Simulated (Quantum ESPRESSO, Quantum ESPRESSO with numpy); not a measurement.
## Strain and the band edges of Sr2SeO (invented, started as alpha-NaFeO2)

Aim: how do the band edges of Sr2SeO (invented, started as alpha-NaFeO2) move and split under small strains? The cell was relaxed beforehand at this level; its volume lies 4.4 % under that of the starting entry.

Main program and level: Quantum ESPRESSO 7.5; DFT PBEsol, scalar-relativistic, plane waves, GBRV ultrasoft pseudopotentials.

This is a report of a sequence of runs, with most program output left out.

**1. The starting structure**

It takes space group R-3m (No. 166, trigonal). The conventional cell has a = 3.965 Å, b = 3.965 Å, c = 19.930 Å, α = 90.00°, β = 90.00°, γ = 120.00°. Nearest to O lie 6 Sr at 2.68 Å. Nearest to Se lie 6 Sr at 2.99 Å. Nearest to Sr lie 3 O at 2.68 Å and 3 Se at 2.99 Å. Farther neighbours and most contacts between anions are not listed.

**2. Ground state**

The self-consistent density of the unstrained cell, on which its band runs build.

File scf.in:

```
 &control
    calculation='scf',
    prefix='x',
    outdir='./tmp',
    pseudo_dir='./pseudo',
    tprnfor=.true.,
    tstress=.true.,
 /
 &system
    ibrav=0,
    nat=4,
    ntyp=3,
    ecutwfc=45.0,
    ecutrho=270.0,
    occupations='fixed',
    nbnd=18,
 /
 &electrons
    conv_thr=1.0d-12,
    mixing_beta=0.7,
    electron_maxstep=100,
 /
ATOMIC_SPECIES
 O      15.9990  O.upf
 Se     78.9710  Se.upf
 Sr     87.6200  Sr.upf
CELL_PARAMETERS angstrom
     1.982431184    1.144557177    6.643391645
    -1.982431184    1.144557177    6.643391645
     0.000000000   -2.289114355    6.643391645
ATOMIC_POSITIONS crystal
 O      0.000000000   0.000000000   0.000000000
 Se     0.500000000   0.500000000   0.500000000
 Sr     0.263458745   0.263458745   0.263458745
 Sr     0.736541255   0.736541255   0.736541255
K_POINTS automatic
 9 9 9 0 0 0
```

Run with:

```bash
$ OMP_NUM_THREADS=1 mpirun -n 4 pw.x -nk 4 -in scf.in > scf.out
```

Elapsed: 77 s, on 4 MPI ranks of Arm Neoverse V2, shared host; peak memory 0.15 GiB; 5.1 min of CPU time.

This step gave:

| Item | Value |
| --- | --- |
| free energy | -2941.2205 eV |
| energy per atom | -735.3051 eV |
| volume per atom | 22.61 Å³ |
| pressure | 0.006000 GPa |
| gap on the ground-state mesh | 1.815 eV |

At this level the gap is 1.81 eV on the k-mesh of the self-consistent run, which can miss the band edges.

**3. Curvature at the band edges**

The curvature is taken from levels at small steps around each extremum, in 13 directions and at two step lengths.

File bands.in:

```
 &control
  verbosity = 'high'
    calculation='bands',
    prefix='x',
    outdir='./tmp',
    pseudo_dir='./pseudo',
 /
 &system
  nbnd = 26
    ibrav=0,
    nat=4,
    ntyp=3,
    ecutwfc=45.0,
    ecutrho=270.0,
    occupations='fixed',
 /
 &electrons
  diago_full_acc = .true.
  diago_thr_init = 1.0d-9
    conv_thr=1.0d-12,
    mixing_beta=0.7,
    electron_maxstep=100,
 /
ATOMIC_SPECIES
 O      15.9990  O.upf
 Se     78.9710  Se.upf
 Sr     87.6200  Sr.upf
CELL_PARAMETERS angstrom
     1.982431184    1.144557177    6.643391645
    -1.982431184    1.144557177    6.643391645
     0.000000000   -2.289114355    6.643391645
ATOMIC_POSITIONS crystal
 O      0.000000000   0.000000000   0.000000000
 Se     0.500000000   0.500000000   0.500000000
 Sr     0.263458745   0.263458745   0.263458745
 Sr     0.736541255   0.736541255   0.736541255
K_POINTS crystal
 159
   0.000000000 -0.500000000 -0.500000000 1
   0.012620549 -0.512620549 -0.500000000 1
   0.007286477 -0.492713523 -0.514572955 1
   0.042293145 -0.457706855 -0.457706855 1
   0.014076393 -0.503771758 -0.510304635 1
   0.003771758 -0.514076393 -0.489695365 1
   0.038829845 -0.479018306 -0.470094231 1
  -0.020981694 -0.538829845 -0.529905769 1
      [... 151 more points cut here ...]
```

Run with:

```bash
$ OMP_NUM_THREADS=1 mpirun -n 4 pw.x -nk 4 -in bands.in > bands.out
```

Run time: 99 s. Hardware: 4 MPI ranks; peak memory 0.11 GiB; 6.6 min of CPU time.

Numbers from this step:

```
gap                             : 1.772 eV
least direct gap at the extrema : 2.262 eV
```

Principal masses from central differences at 0.008 and 0.03 1/Å; none where several bands meet, where no mass tensor could be fitted or where the gap at the point is too small for a parabola; 0.04 and 0.08 1/Å away from Γ, extrapolated to zero step, since the plane-wave count jumps with k. Band extrema:

| band | point | k1 | k2 | k3 | valleys in the zone | degeneracy | E - E_VBM (eV) | direct gap there (eV) | m1 (m_e) | m2 (m_e) | m3 (m_e) | DOS mass of one valley (m_e) | conductivity mass (m_e) | non-parabolicity (1/eV) |
| --- | --- | --- | --- | --- | --- | --- | --- | --- | --- | --- | --- | --- | --- | --- |
| conduction | F | 0 | -0.5 | 0.5 | 3 | 1 | 1.772 | 2.371 | 0.284 | 0.366 | 1.36 | 0.521 | 0.43 | - |
| conduction | Γ | 0 | 0 | 0 | 1 | 1 | 2.262 | 2.262 | 0.25 | 0.335 | 0.335 | 0.304 | 0.301 | - |
| valence | Γ | 0 | 0 | 0 | 1 | 2 | 0 | 2.262 | - | - | - | - | - | - |

The refined gap is 1.772 eV, 43 meV under the value on the ground-state mesh, which misses an extremum.

**4. Ground state of the strained cell: uniform, +1 %**

Uniform scaling of the cell gives the volume potentials and the stiffness against it.

The cell differs from the one that the last finished run ended in (a 7.027 → 7.097 Å, b 7.027 → 7.097 Å, c 7.027 → 7.097 Å).

File relax.in:

```
 &control
    calculation='relax',
    prefix='x',
    outdir='./tmp',
    pseudo_dir='./pseudo',
    tprnfor=.true.,
    tstress=.true.,
    forc_conv_thr=1.5d-04,
    etot_conv_thr=1.0d-06,
    nstep=40,
 /
 &system
    ibrav=0,
    nat=4,
    ntyp=3,
    ecutwfc=45.0,
    ecutrho=270.0,
    occupations='fixed',
    nbnd=18,
 /
 &electrons
    conv_thr=1.0d-10,
    mixing_beta=0.7,
    electron_maxstep=100,
 /
 &ions
 /
ATOMIC_SPECIES
 O      15.9990  O.upf
 Se     78.9710  Se.upf
 Sr     87.6200  Sr.upf
CELL_PARAMETERS angstrom
     2.002255495    1.156002749    6.709825561
    -2.002255495    1.156002749    6.709825561
     0.000000000   -2.312005499    6.709825561
ATOMIC_POSITIONS crystal
 O      0.000000000   0.000000000   0.000000000
 Se     0.500000000   0.500000000   0.500000000
 Sr     0.263458745   0.263458745   0.263458745
 Sr     0.736541255   0.736541255   0.736541255
K_POINTS automatic
 6 6 6 0 0 0
```

Run with:

```bash
$ OMP_NUM_THREADS=1 mpirun -n 4 pw.x -nk 4 -in relax.in > relax.out
```

Elapsed: 89 s, on 4 MPI ranks; peak memory 0.18 GiB.

The steps of the relaxation:

| step | energy less that of the first step (eV) | largest force (eV/Å) |
| --- | --- | --- |
| 1 | 0.0000 | 0.0662 |
| 2 | -0.0002 | 0.0509 |
| 3 | -0.0003 | 0.0340 |
| 4 | -0.0004 | 0.0087 |
| 5 | -0.0004 | 0.0000 |

The relaxed structure:

```xyz
4
Lattice="2.0023 1.1560 6.7098 -2.0023 1.1560 6.7098 0.0000 -2.3120 6.7098" Properties=species:S:1:pos:R:3 pbc="T T T"
O     0.0000    0.0000    0.0000
Se    0.0000    0.0000   10.0647
Sr    0.0000    0.0000    5.2974
Sr    0.0000    0.0000   14.8321
```

From the first step to the last the energy fell by 0.000 eV, and the largest move was 0.006 Å (Sr3 and 1 other atom alike).

**5. Strained cell: uniform, +1 %**

The levels at the band extrema in this cell.

File bands.in:

```
 &control
  verbosity = 'high'
    calculation='bands',
    prefix='x',
    outdir='./tmp',
    pseudo_dir='./pseudo',
 /
 &system
  nbnd = 24
    ibrav=0,
    nat=4,
    ntyp=3,
    ecutwfc=45.0,
    ecutrho=270.0,
    occupations='fixed',
 /
 &electrons
  diago_full_acc = .true.
  diago_thr_init = 1.0d-9
    conv_thr=1.0d-10,
    mixing_beta=0.7,
    electron_maxstep=100,
 /
 ATOMIC_SPECIES
 O      15.9990  O.upf
 Se     78.9710  Se.upf
 Sr     87.6200  Sr.upf
CELL_PARAMETERS angstrom
     2.002255495    1.156002749    6.709825561
    -2.002255495    1.156002749    6.709825561
     0.000000000   -2.312005499    6.709825561
ATOMIC_POSITIONS crystal
 O      0.000000000   0.000000000   0.000000000
 Se     0.500000000   0.500000000   0.500000000
 Sr     0.263166713   0.263166713   0.263166713
 Sr     0.736833287   0.736833287   0.736833287
K_POINTS crystal
 5
   0.000000000  0.500000000  0.500000000 1
   0.500000000  0.000000000  0.500000000 1
   0.500000000  0.500000000  0.000000000 1
   0.000000000  0.000000000  0.000000000 1
   0.000000000  0.000000000  0.000000000 1
```

Run with:

```bash
$ OMP_NUM_THREADS=1 mpirun -n 4 pw.x -nk 4 -in bands.in > bands.out
```

Wall time 5.5 s (4 MPI ranks); peak memory 0.18 GiB.

From the highest filled level of the list; bands 1 to 16 are filled. Levels at the listed points:

| k1 | k2 | k3 | band 14 (eV) | band 15 (eV) | band 16 (eV) | band 17 (eV) | band 18 (eV) | band 19 (eV) |
| --- | --- | --- | --- | --- | --- | --- | --- | --- |
| 0 | 0.5 | 0.5 | -1.775 | -1.137 | -0.582 | 1.85 | 4.985 | 5.09 |
| 0.5 | 0 | 0.5 | -1.775 | -1.137 | -0.582 | 1.85 | 4.985 | 5.09 |
| 0.5 | 0.5 | 0 | -1.775 | -1.137 | -0.582 | 1.85 | 4.985 | 5.09 |
| 0 | 0 | 0 | -0.8174 | 0 | 0 | 2.153 | 4.145 | 4.175 |
| 0 | 0 | 0 | -0.8174 | 0 | 0 | 2.153 | 4.145 | 4.175 |

**6. Ground state of the strained cell: uniform, -1 %**

The opposite sign, so that central differences cancel the even orders.

The cell differs from the one that the last finished run ended in (a 7.097 → 6.956 Å, b 7.097 → 6.956 Å, c 7.097 → 6.956 Å).

Edit relax.in of step 4 so:

```diff
@@ -32,5 +32,5 @@
 CELL_PARAMETERS angstrom
-     2.002255495    1.156002749    6.709825561
-    -2.002255495    1.156002749    6.709825561
-     0.000000000   -2.312005499    6.709825561
+     1.962606872    1.133111606    6.576957729
+    -1.962606872    1.133111606    6.576957729
+     0.000000000   -2.266223212    6.576957728
 ATOMIC_POSITIONS crystal
```

Run with:

```bash
$ OMP_NUM_THREADS=1 mpirun -n 4 pw.x -nk 4 -in relax.in > relax.out
```

Elapsed: 84 s, on 4 MPI ranks; peak memory 0.18 GiB; 5.6 min of CPU time.

Relaxation path:

| step | energy less that of the first step (eV) | largest force (eV/Å) |
| --- | --- | --- |
| 1 | 0.0000 | 0.0691 |
| 2 | -0.0002 | 0.0508 |
| 3 | -0.0003 | 0.0310 |
| 4 | -0.0004 | 0.0011 |
| 5 | -0.0004 | 0.0000 |

The relaxed structure:

```cif
data_structure
_symmetry_space_group_name_H-M 'P 1'
_symmetry_Int_Tables_number 1
_cell_length_a 6.9564
_cell_length_b 6.9564
_cell_length_c 6.9564
_cell_angle_alpha 32.774
_cell_angle_beta 32.774
_cell_angle_gamma 32.774
_cell_volume 87.76
loop_
_atom_site_label
_atom_site_type_symbol
_atom_site_fract_x
_atom_site_fract_y
_atom_site_fract_z
_atom_site_occupancy
O1 O 0.00000 0.00000 0.00000 1
Se2 Se 0.50000 0.50000 0.50000 1
Sr3 Sr 0.26373 0.26373 0.26373 1
Sr4 Sr 0.73627 0.73627 0.73627 1
```

First to last step the energy falls by 0.000 eV; the largest move, 0.005 Å, is that of Sr3 and 1 other atom alike.

**7. Strained cell: uniform, -1 %**

Edit bands.in of step 5 so:

```diff
@@ -28,5 +28,5 @@
 CELL_PARAMETERS angstrom
-     2.002255495    1.156002749    6.709825561
-    -2.002255495    1.156002749    6.709825561
-     0.000000000   -2.312005499    6.709825561
+     1.962606872    1.133111606    6.576957729
+    -1.962606872    1.133111606    6.576957729
+     0.000000000   -2.266223212    6.576957728
 ATOMIC_POSITIONS crystal
@@ -34,4 +34,4 @@
  Se     0.500000000   0.500000000   0.500000000
- Sr     0.263166713   0.263166713   0.263166713
- Sr     0.736833287   0.736833287   0.736833287
+ Sr     0.263733780   0.263733780   0.263733780
+ Sr     0.736266220   0.736266220   0.736266220
 K_POINTS crystal
```

Run with:

```bash
$ OMP_NUM_THREADS=1 mpirun -n 4 pw.x -nk 4 -in bands.in > bands.out
```

The job ended after 5.4 s (4 MPI ranks; peak memory 0.18 GiB).

From the highest filled level of the list; bands 1 to 16 are filled. Levels at the listed points:

| k1 | k2 | k3 | band 14 (eV) | band 15 (eV) | band 16 (eV) | band 17 (eV) | band 18 (eV) | band 19 (eV) |
| --- | --- | --- | --- | --- | --- | --- | --- | --- |
| 0 | 0.5 | 0.5 | -1.941 | -1.218 | -0.6158 | 1.687 | 5.158 | 5.221 |
| 0.5 | 0 | 0.5 | -1.941 | -1.218 | -0.6158 | 1.687 | 5.158 | 5.221 |
| 0.5 | 0.5 | 0 | -1.941 | -1.218 | -0.6158 | 1.687 | 5.158 | 5.221 |
| 0 | 0 | 0 | -0.9101 | 0 | 0 | 2.375 | 4.13 | 4.13 |
| 0 | 0 | 0 | -0.9101 | 0 | 0 | 2.375 | 4.13 | 4.13 |

**8. Ground state of the strained cell: along z, +1 %**

A stretch along z gives the potentials and stresses for that axis.

The cell differs from the one that the last finished run ended in (a 6.956 → 7.090 Å, b 6.956 → 7.090 Å, c 6.956 → 7.090 Å, α 32.8 → 32.5°, β 32.8 → 32.5°, γ 32.8 → 32.5°).

Edit relax.in of step 6 so:

```diff
@@ -32,5 +32,5 @@
 CELL_PARAMETERS angstrom
-     1.962606872    1.133111606    6.576957729
-    -1.962606872    1.133111606    6.576957729
-     0.000000000   -2.266223212    6.576957728
+     1.982431184    1.144557177    6.709825561
+    -1.982431184    1.144557177    6.709825561
+     0.000000000   -2.289114355    6.709825561
 ATOMIC_POSITIONS crystal
```

Run with:

```bash
$ OMP_NUM_THREADS=1 mpirun -n 4 pw.x -nk 4 -in relax.in > relax.out
```

Elapsed: 84 s, on 4 MPI ranks; peak memory 0.18 GiB; 5.6 min of CPU time.

No atom moved by 0.005 Å in the relaxation.

**9. Strained cell: along z, +1 %**

Edit bands.in of step 7 so:

```diff
@@ -28,5 +28,5 @@
 CELL_PARAMETERS angstrom
-     1.962606872    1.133111606    6.576957729
-    -1.962606872    1.133111606    6.576957729
-     0.000000000   -2.266223212    6.576957728
+     1.982431184    1.144557177    6.709825561
+    -1.982431184    1.144557177    6.709825561
+     0.000000000   -2.289114355    6.709825561
 ATOMIC_POSITIONS crystal
@@ -34,4 +34,4 @@
  Se     0.500000000   0.500000000   0.500000000
- Sr     0.263733780   0.263733780   0.263733780
- Sr     0.736266220   0.736266220   0.736266220
+ Sr     0.263300828   0.263300828   0.263300828
+ Sr     0.736699172   0.736699172   0.736699172
 K_POINTS crystal
```

Run with:

```bash
$ OMP_NUM_THREADS=1 mpirun -n 4 pw.x -nk 4 -in bands.in > bands.out
```

It took 5.4 s on 4 MPI ranks; peak memory 0.18 GiB; 21 s of CPU time.

From the highest filled level of the list; bands 1 to 16 are filled. Levels at the listed points:

| k1 | k2 | k3 | band 14 (eV) | band 15 (eV) | band 16 (eV) | band 17 (eV) | band 18 (eV) | band 19 (eV) |
| --- | --- | --- | --- | --- | --- | --- | --- | --- |
| 0 | 0.5 | 0.5 | -1.909 | -1.216 | -0.5998 | 1.755 | 4.993 | 5.069 |
| 0.5 | 0 | 0.5 | -1.909 | -1.216 | -0.5998 | 1.755 | 4.993 | 5.069 |
| 0.5 | 0.5 | 0 | -1.909 | -1.216 | -0.5998 | 1.755 | 4.993 | 5.069 |
| 0 | 0 | 0 | -0.9159 | 0 | 0 | 2.152 | 4.101 | 4.155 |
| 0 | 0 | 0 | -0.9159 | 0 | 0 | 2.152 | 4.101 | 4.155 |

**10. Ground state of the strained cell: along z, -1 %**

The cell differs from the one that the last finished run ended in (a 7.090 → 6.964 Å, b 7.090 → 6.964 Å, c 7.090 → 6.964 Å, α 32.5 → 33.1°, β 32.5 → 33.1°, γ 32.5 → 33.1°).

Edit relax.in of step 8 so:

```diff
@@ -32,5 +32,5 @@
 CELL_PARAMETERS angstrom
-     1.982431184    1.144557177    6.709825561
-    -1.982431184    1.144557177    6.709825561
-     0.000000000   -2.289114355    6.709825561
+     1.982431184    1.144557177    6.576957729
+    -1.982431184    1.144557177    6.576957729
+     0.000000000   -2.289114355    6.576957728
 ATOMIC_POSITIONS crystal
```

Run with:

```bash
$ OMP_NUM_THREADS=1 mpirun -n 4 pw.x -nk 4 -in relax.in > relax.out
```

Wall time 82 s (4 MPI ranks); peak memory 0.18 GiB; 5.4 min of CPU time.

Hardly anything moved in the relaxation; the energy changed by under 0.2 meV an atom.

**11. Strained cell: along z, -1 %**

Edit bands.in of step 9 so:

```diff
@@ -28,5 +28,5 @@
 CELL_PARAMETERS angstrom
-     1.982431184    1.144557177    6.709825561
-    -1.982431184    1.144557177    6.709825561
-     0.000000000   -2.289114355    6.709825561
+     1.982431184    1.144557177    6.576957729
+    -1.982431184    1.144557177    6.576957729
+     0.000000000   -2.289114355    6.576957728
 ATOMIC_POSITIONS crystal
@@ -34,4 +34,4 @@
  Se     0.500000000   0.500000000   0.500000000
- Sr     0.263300828   0.263300828   0.263300828
- Sr     0.736699172   0.736699172   0.736699172
+ Sr     0.263611880   0.263611880   0.263611880
+ Sr     0.736388120   0.736388120   0.736388120
 K_POINTS crystal
```

Run with:

```bash
$ OMP_NUM_THREADS=1 mpirun -n 4 pw.x -nk 4 -in bands.in > bands.out
```

The job ended after 5.2 s (4 MPI ranks; peak memory 0.18 GiB; 21 s of CPU time).

From the highest filled level of the list; bands 1 to 16 are filled. Levels at the listed points:

| k1 | k2 | k3 | band 14 (eV) | band 15 (eV) | band 16 (eV) | band 17 (eV) | band 18 (eV) | band 19 (eV) |
| --- | --- | --- | --- | --- | --- | --- | --- | --- |
| 0 | 0.5 | 0.5 | -1.823 | -1.14 | -0.5981 | 1.785 | 5.152 | 5.237 |
| 0.5 | 0 | 0.5 | -1.823 | -1.14 | -0.5981 | 1.785 | 5.152 | 5.237 |
| 0.5 | 0.5 | 0 | -1.823 | -1.14 | -0.5981 | 1.785 | 5.152 | 5.237 |
| 0 | 0 | 0 | -0.8123 | 0 | 0 | 2.372 | 4.149 | 4.149 |
| 0 | 0 | 0 | -0.8123 | 0 | 0 | 2.372 | 4.149 | 4.149 |

**12. Deformation potentials**

Levels of different cells share no zero. Differences between bands need none; single edges are taken against the potential at the nuclei and a deep semicore band.

This step: DFT PBEsol, scalar-relativistic, plane waves, GBRV ultrasoft pseudopotentials (Quantum ESPRESSO with numpy post-processing).

Numbers from this step:

```
modulus for uniform scaling (Voigt)     : 61.4 GPa
conduction volume potential             : 4.508 eV, from the deepest semicore band
valence volume potential                : 1.787 eV, from the deepest semicore band
bulk modulus                            : 61.4 GPa
volume deformation potential of the gap : 2.721 eV, dE_gap/dlnV
pressure coefficient of the gap         : -45.5 meV/GPa
```

Central differences at +-0.01; hydro per unit volume strain; mean over a degenerate set; potential at the nuclei: smooth potential under a Gaussian of 0.2 Å, mean over atoms; neither reference gives absolute potentials. Deformation, by row:

| strain | band | point | kx (Å⁻¹) | ky (Å⁻¹) | kz (Å⁻¹) | dE/d(strain), from the electrostatic potential at the nuclei (eV) | the same from the deepest semicore band (eV) | lowest branch less the mean (eV) | highest branch less the mean (eV) |
| --- | --- | --- | --- | --- | --- | --- | --- | --- | --- |
| hydro | conduction | F | -0.792 | -0.457 | 0.315 | 3.563 | 4.508 | - | - |
| hydro | conduction | Γ | 0 | 0 | 0 | -2.857 | -1.912 | - | - |
| hydro | valence | Γ | 0 | 0 | 0 | 0.842 | 1.787 | 0 | 0 |
| zz | conduction | F | -0.792 | -0.457 | 0.315 | 3.572 | 4.465 | - | - |
| zz | conduction | Γ | 0 | 0 | 0 | -5.91 | -5.017 | - | - |
| zz | valence | Γ | 0 | 0 | 0 | 5.07 | 5.964 | 0 | 0 |

One per cent more volume, by uniform scaling, moves the gap of 1.77 eV by +27 meV.

**13. Ground state of the strained cell: along x, +1 %**

A run of this session that gave no result, listed at the end.

This step: DFT PBEsol, scalar-relativistic, plane waves, GBRV ultrasoft pseudopotentials (Quantum ESPRESSO 7.5).

The cell differs from the one that the last finished run ended in (a 6.964 → 7.032 Å, b 6.964 → 7.032 Å, c 6.964 → 7.027 Å, α 33.1 → 32.8°, β 33.1 → 32.8°).

Edit relax.in of step 10 so:

```diff
@@ -32,5 +32,5 @@
 CELL_PARAMETERS angstrom
-     1.982431184    1.144557177    6.576957729
-    -1.982431184    1.144557177    6.576957729
-     0.000000000   -2.289114355    6.576957728
+     2.002255495    1.144557177    6.643391645
+    -2.002255495    1.144557177    6.643391645
+     0.000000000   -2.289114355    6.643391645
 ATOMIC_POSITIONS crystal
```

Run with:

```bash
$ OMP_NUM_THREADS=1 mpirun -n 4 pw.x -nk 4 -in relax.in > relax.out
```

It took 4.5 min on 4 MPI ranks; peak memory 0.18 GiB.

The run was cut off at the time limit before the relaxation met all its tests.

**14. What came out**

```
modulus for uniform scaling (Voigt)     : 61.4 GPa
conduction volume potential             : 4.508 eV, from the deepest semicore band
valence volume potential                : 1.787 eV, from the deepest semicore band
bulk modulus                            : 61.4 GPa
volume deformation potential of the gap : 2.721 eV, dE_gap/dlnV
pressure coefficient of the gap         : -45.5 meV/GPa
```

**Reading.** The gap changes by 2.72 eV per unit of uniform volume strain, and by -46 meV per GPa of hydrostatic pressure. Uniform shrinking of the cell narrows the gap. Differences between bands need no reference. Shifts of a single edge depend on the reference, and neither one used here is absolute. Spin–orbit coupling is left out, which can shift and split bands of the heavier elements. The structure was built on a prototype and is not known to exist; its stability against other structures was not tested.

[Launcher and loader lines and one remark on files are left out of these logs.]

[Logs are printed without paths, hosts, clocks, repeated set-up lines and the standing remarks that a program may print on its own settings, such as how far it seeks lower states.]

[Hosts, paths, dates, database ids (printed as entryN), source tags and the programs' standing remarks are cut or masked in the printed files.]
